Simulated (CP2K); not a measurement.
# Core excitations of fluorobenzene, part 2 of 2

Wanted: line positions and strengths at the F K edge of fluorobenzene.

CP2K 2026.2; core excitations of fluorobenzene by linear-response TDDFT with core-valence separation.

So far. Step 2 (Relaxing the start structure): The optimisation converged. Bond lengths (Å): F1–C2 1.370, C2–C3 1.391, C2–C7 1.392, C3–C4 1.399, C4–C5 1.399, C5–C6 1.398, C6–C7 1.399, C–H 1.089. Step 4 (GW2X correction, F K edge): Against PBEh(45%) in aug-cc-pVDZ, the leading line moves by +6.22 eV, to 689.81 eV.

## Step 5: Another basis, F K edge

Level of this step: core excitations by linear-response TDDFT with core-valence separation, all-electron GAPW, PBEh(45%) (CP2K).

Changed: basis from aug-cc-pVDZ to 6-311G**.

Input file run.inp:

```
&GLOBAL
  PROJECT mol
  RUN_TYPE ENERGY
  PRINT_LEVEL LOW
  PREFERRED_DIAG_LIBRARY SCALAPACK
&END GLOBAL
&FORCE_EVAL
  &DFT
    BASIS_SET_FILE_NAME EMSL_BASIS_SETS
    POTENTIAL_FILE_NAME POTENTIAL
    AUTO_BASIS RI_XAS MEDIUM
    CHARGE 0
    &MGRID
      CUTOFF 300
      REL_CUTOFF 50
      NGRIDS 5
    &END MGRID
    &QS
      METHOD GAPW
    &END QS
    &POISSON
      PERIODIC NONE
      PSOLVER WAVELET
    &END POISSON
    &SCF
      SCF_GUESS ATOMIC
      EPS_SCF 1.0E-07
      MAX_SCF 60
    &END SCF
    &XC
      &XC_FUNCTIONAL
        &HYB_GGA_XC_PBEH
          _BETA 0.45
        &END HYB_GGA_XC_PBEH
      &END XC_FUNCTIONAL
      &HF
        FRACTION 0.45
        &MEMORY
          MAX_MEMORY 6000
        &END MEMORY
      &END HF
    &END XC
    &XAS_TDP
      &DONOR_STATES
        DEFINE_EXCITED BY_INDEX
        ATOM_LIST 1
        STATE_TYPES 1s
        N_SEARCH 7
        LOCALIZE
      &END DONOR_STATES
      TAMM_DANCOFF T
      N_EXCITED 30
      GRID F 150 200
      &KERNEL
        RI_REGION 3
        &XC_FUNCTIONAL
          &HYB_GGA_XC_PBEH
            _BETA 0.45
          &END HYB_GGA_XC_PBEH
        &END XC_FUNCTIONAL
        &EXACT_EXCHANGE
          FRACTION 0.45
        &END EXACT_EXCHANGE
      &END KERNEL
    &END XAS_TDP
    &LOCALIZE
    &END LOCALIZE
  &END DFT
  &SUBSYS
    &CELL
      ABC 13 13 13
      PERIODIC NONE
    &END CELL
    &TOPOLOGY
      &CENTER_COORDINATES
      &END CENTER_COORDINATES
    &END TOPOLOGY
    &COORD
      F     2.483115    1.092672    0.128910
      C     1.230690    0.540120    0.062790
      C     0.128260    1.388549    0.041027
      C    -1.147284    0.818780   -0.026161
      C    -1.300735   -0.570862   -0.070467
      C    -0.173130   -1.397625   -0.043783
      C     1.111074   -0.846086    0.023581
      H     0.275863    2.466584    0.078314
      H    -2.023766    1.466307   -0.041438
      H    -2.297058   -1.007716   -0.125412
      H    -0.290104   -2.480899   -0.073963
      H     2.003075   -1.469823    0.046604
    &END COORD
    &KIND F
      BASIS_SET 6-311G**
      POTENTIAL ALL
    &END KIND
    &KIND C
      BASIS_SET 6-311G**
      POTENTIAL ALL
    &END KIND
    &KIND H
      BASIS_SET 6-311G**
      POTENTIAL ALL
    &END KIND
  &END SUBSYS
&END FORCE_EVAL
```

Launch:

```
> OMP_NUM_THREADS=4 cp2k.psmp -i run.inp -o run.out
```

Numbers of over 12 decimals in the logs are rounded to 6 here.

The program printed:

```text
 [... SCF ...]
 Total energy:                                              -331.212243
 [...]
  # Start of calculations for donor state of type 1s for atom   1 of kind F
    The following localized MO(s) have been associated with the donor state(s)
    based on the overlap with the components of a minimal STO basis:
                                             Spin   MO index     overlap(sum)
                                                1          1          0.99924
    The next best overlap for spin 1 is 0.00000 for MO with index    1
    Mulliken population analysis retricted to the associated MO(s) yields:
                                                  Spin  MO index     charge
                                                     1         1      1.000
    Calculations done:
    First singlet XAS excitation energy (eV):                682.598343
  !===========================================================================!
  !     End of TDDFPT driven X-rays absorption spectroscopy calculations      !
  !===========================================================================!
 ENERGY| Total FORCE_EVAL ( QS ) energy [hartree]           -331.212243
```

Run time: 32 s. Hardware: 4 threads of Arm Neoverse V1, shared host; peak memory 1.6 GiB.

Against PBEh(45%) in aug-cc-pVDZ, the leading line moves by -0.69 eV, to 682.90 eV; the strength of F1's goes from 0.0296 to 0.0386. The next line of F1 over the strength cut lies 4.52 eV higher, against 1.03.

```tsv
atom	energy (eV)	states	strength, one atom
F1 (bonded to C)	682.60	1	0.0075
	682.90	1	0.0386
	687.42	1	0.0020
	689.80	1	0.0026
```

## Step 6: Full TDDFT, F K edge

Changed: the Tamm–Dancoff approximation dropped. The orbitals of the earlier run with this functional and basis are copied in, so most of the SCF is skipped.

Input file run.inp:

```
&GLOBAL
  PROJECT mol
  RUN_TYPE ENERGY
  PRINT_LEVEL LOW
  PREFERRED_DIAG_LIBRARY SCALAPACK
&END GLOBAL
&FORCE_EVAL
  &DFT
    BASIS_SET_FILE_NAME EMSL_BASIS_SETS
    POTENTIAL_FILE_NAME POTENTIAL
    AUTO_BASIS RI_XAS MEDIUM
    CHARGE 0
    &MGRID
      CUTOFF 300
      REL_CUTOFF 50
      NGRIDS 5
    &END MGRID
    &QS
      METHOD GAPW
    &END QS
    &POISSON
      PERIODIC NONE
      PSOLVER WAVELET
    &END POISSON
    &SCF
      SCF_GUESS RESTART
      EPS_SCF 1.0E-07
      MAX_SCF 60
    &END SCF
    &XC
      &XC_FUNCTIONAL
        &HYB_GGA_XC_PBEH
          _BETA 0.45
        &END HYB_GGA_XC_PBEH
      &END XC_FUNCTIONAL
      &HF
        FRACTION 0.45
        &MEMORY
          MAX_MEMORY 6000
        &END MEMORY
      &END HF
    &END XC
    &XAS_TDP
      &DONOR_STATES
        DEFINE_EXCITED BY_INDEX
        ATOM_LIST 1
        STATE_TYPES 1s
        N_SEARCH 7
        LOCALIZE
      &END DONOR_STATES
      TAMM_DANCOFF F
      N_EXCITED 30
      GRID F 150 200
      &KERNEL
        RI_REGION 3
        &XC_FUNCTIONAL
          &HYB_GGA_XC_PBEH
            _BETA 0.45
          &END HYB_GGA_XC_PBEH
        &END XC_FUNCTIONAL
        &EXACT_EXCHANGE
          FRACTION 0.45
        &END EXACT_EXCHANGE
      &END KERNEL
    &END XAS_TDP
    &LOCALIZE
    &END LOCALIZE
  &END DFT
  &SUBSYS
    &CELL
      ABC 13 13 13
      PERIODIC NONE
    &END CELL
    &TOPOLOGY
      &CENTER_COORDINATES
      &END CENTER_COORDINATES
    &END TOPOLOGY
    &COORD
      F     2.483115    1.092672    0.128910
      C     1.230690    0.540120    0.062790
      C     0.128260    1.388549    0.041027
      C    -1.147284    0.818780   -0.026161
      C    -1.300735   -0.570862   -0.070467
      C    -0.173130   -1.397625   -0.043783
      C     1.111074   -0.846086    0.023581
      H     0.275863    2.466584    0.078314
      H    -2.023766    1.466307   -0.041438
      H    -2.297058   -1.007716   -0.125412
      H    -0.290104   -2.480899   -0.073963
      H     2.003075   -1.469823    0.046604
    &END COORD
    &KIND F
      BASIS_SET aug-cc-pVDZ
      POTENTIAL ALL
    &END KIND
    &KIND C
      BASIS_SET aug-cc-pVDZ
      POTENTIAL ALL
    &END KIND
    &KIND H
      BASIS_SET aug-cc-pVDZ
      POTENTIAL ALL
    &END KIND
  &END SUBSYS
&END FORCE_EVAL
```

The program printed:

```text
 [... SCF ...]
 Total energy:                                              -331.176418
 [...]
  # Start of calculations for donor state of type 1s for atom   1 of kind F
    The following localized MO(s) have been associated with the donor state(s)
    based on the overlap with the components of a minimal STO basis:
                                             Spin   MO index     overlap(sum)
                                                1          1          0.99742
    The next best overlap for spin 1 is 0.00000 for MO with index    1
    Mulliken population analysis retricted to the associated MO(s) yields:
                                                  Spin  MO index     charge
                                                     1         1      0.998
    Calculations done:
    First singlet XAS excitation energy (eV):                683.393063
  !===========================================================================!
  !     End of TDDFPT driven X-rays absorption spectroscopy calculations      !
  !===========================================================================!
 ENERGY| Total FORCE_EVAL ( QS ) energy [hartree]           -331.176418
```

Wall time 17 s (4 threads); peak memory 2.3 GiB; 51 s of CPU time.

Against PBEh(45%) in aug-cc-pVDZ, the leading lines stay where they were.

## Step 7: The F K edge level by level

```tsv
level	exact exchange (%)	F1 (eV)
PBEh(45%)	45	683.59*
PBEh(45%) + GW2X	45	689.81*
```

Leading lines; a star marks one with a weaker line over the strength cut below it.

## Step 8: What came out

```json
{"F 1s ionisation energy, PBEh(45%) + GW2X": "F1 692.31 eV", "F K edge, leading lines, PBEh(45%) + GW2X": "F1 689.81 eV"}
```

In words: Lines are vertical, at one geometry, with no vibrational structure. GW2X ionisation energies and lines can be off by 1 to 2 eV either way, and a good line position may hide errors that cancel. These values hold no scalar relativity, about 0.7 eV for F 1s. Rydberg lines, and the discretised continuum above threshold, depend on the basis and the box.

[Banner, clock and machine lines of the logs are left out without a mark of their own.]

[Logs are printed without paths, hosts, clocks, repeated set-up lines and the standing remarks that a program may print on its own settings, such as how far it seeks lower states.]

[Hosts, paths, dates, database ids (printed as entryN), source tags and the programs' standing remarks are cut or masked in the printed files.]
